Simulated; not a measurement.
# Calculated records

```
! title: NaPbBr3 (built on the sites of a database entry of CsPbBr3): from the cell to its phonons
! method: DFT PBE, scalar-relativistic, plane waves, norm-conserving pseudopotentials
! program: unnamed code
! settings of one run: cutoff 1197.3 eV, 4×4×4 k-mesh, 2×2×2 q-mesh, fixed occupations
! cost: 5 runs, 10 min in all on 8 threads of Arm Neoverse V2, shared host (the runs of this entry)
! notes: The structure was built from a prototype and need not be the compound’s stable phase. In doubt: the program warns that the response may not be converged on this k-mesh (in some of the runs), which bears on the force constants and all frequencies. The program’s warnings: vibrations at or below zero. Spin-orbit coupling is left out, which can matter for the heavy elements here. The starting cell was built on a prototype and not taken from a measurement, so the phase need not exist. With the macroscopic field of the longitudinal modes the top of the zone-centre spectrum lies at 163 cm⁻¹, against 89 cm⁻¹ without it. [rest of the remark cut]
! space group after relaxation (within 0.01 Å): Pm-3m
! volume per atom: 42.3 Å³
! gap on the k-mesh: 1.70 eV
! highest optical mode at the zone centre (no LO-TO term): 89.2 cm⁻¹
! top of the zone-centre spectrum with the field: 163 cm⁻¹
! lowest optical zone-centre mode: -84.0 cm⁻¹
! lowest mode on the q mesh (acoustic modes at Γ apart): -84.0 cm⁻¹
! highest frequency on the path or at a solved wavevector: 164 cm⁻¹
! imaginary modes on the 2×2×2 q mesh: yes
CELL_PARAMETERS angstrom
5.95601 0.00000 0.00000
0.00000 5.95601 0.00000
0.00000 0.00000 5.95601
ATOMIC_POSITIONS crystal
Na 0.00000 0.00000 0.00000
Pb 0.50000 0.50000 0.50000
Br 0.00000 0.50000 0.50000
Br 0.50000 0.00000 0.50000
Br 0.50000 0.50000 0.00000
```

[Logs are printed without paths, hosts, clocks, repeated set-up lines and the standing remarks that a program may print on its own settings, such as how far it seeks lower states.]

[Hosts, paths, dates, database ids (printed as entryN), source tags and the programs' standing remarks are cut or masked in the printed files.]
